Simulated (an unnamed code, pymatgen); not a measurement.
# Powder indexing, worked

A single-phase powder gives the lines below with neutrons of λ = 1.225 Å. Its formula is VP2Rh. Its calculated density is 6.58 g/cm³.

The pattern is calculated, not measured: kinematic powder neutron diffraction, constant wavelength, bound coherent scattering lengths of natural elements, Lorentz factor 1/(sin² θ cos θ), nuclear scattering alone (pymatgen; no thermal factor). In this Laue class inequivalent planes fall at the same angle; a line is named by one strong member, which may differ between radiations. Listed are lines of intensity 2 or more between 0° and 75°.

```
2θ (°)      I
12.301   28.4
24.747    4.0
27.610  100.0
35.190   61.2
37.498    2.7
43.345   46.2
45.229   14.3
45.376   41.6
50.550    6.5
50.752   11.7
52.168   31.9
57.011   26.6
58.627    7.5
64.552   23.7
68.905   44.3
70.087   41.0
70.419   19.6
74.234   36.7
```

**Task.** Index the lines, give the cell and say what the absences tell of the space group.

The lines index on hexagonal axes, where 1/d² = 4(h² + hk + k²)/(3a²) + l²/c². Least squares over the listed lines gives 4/(3a²) = 0.121179 and 1/c² = 0.030598 Å⁻².

```
2θ (°)  1/d² obs  hkl  1/d² calc
12.301   0.03060  001    0.03060
24.747   0.12240  002    0.12239
27.610   0.15177  011    0.15178
35.190   0.24357  102    0.24357
37.498   0.27539  003    0.27538
43.345   0.36354  110    0.36354
45.229   0.39414  111    0.39414
45.376   0.39657  103    0.39656
50.550   0.48592  112    0.48593
50.752   0.48956  004    0.48956
52.168   0.51532  201    0.51531
57.011   0.60711  202    0.60711
58.627   0.63892  113    0.63892
64.552   0.76009  023    0.76010
68.905   0.85309  114    0.85310
70.087   0.87884  121    0.87885
70.419   0.88611  015    0.88612
74.234   0.97065  212    0.97064
```

Cell: a = 3.3171 Å, c = 5.7168 Å; volume 54.5 Å³.

In the true structure no condition holds for general hkl: the lattice is primitive. The space group sets no further condition on zones or rows. Absences alone leave P3, P-3, P312, P321, P3m1, P31m, P-31m, P-3m1, P6, P-6, P6/m, P622, P6mm, P-6m2, P-62m and P6/mmm; intensities must choose among them.

Z = ρV/(1.6605 M) = 6.58 × 54.5/(1.6605 × 215.79) = 1.00, so Z = 1.

Structure used (VP2Rh, P-3m1 (no. 164)):

| site | atom | x | y | z |
| --- | --- | --- | --- | --- |
| 1b | Rh | 0 | 0 | 1/2 |
| 1a | V | 0 | 0 | 0 |
| 2d | P | 1/3 | 2/3 | 0.7475 |

A made-up structure: cell and coordinates come from a PBEsol relaxation of a made-up starting structure.

What the underlying runs cost (VP2Rh), all on 4 threads of Arm Neoverse V1, shared host:

| program | run | level | atoms | k-mesh | cutoff | wall time |
| --- | --- | --- | --- | --- | --- | --- |
| pymatgen | neutron powder pattern | – | – | – | – | 1.5 s |
| unnamed code | cell relaxation | PBEsol, spin-polarised | 4 | 9×9×5 | 420 eV | 19 s |

[Logs are printed without paths, hosts, clocks, repeated set-up lines and the standing remarks that a program may print on its own settings, such as how far it seeks lower states.]

[A formula made up here can match a known compound.]
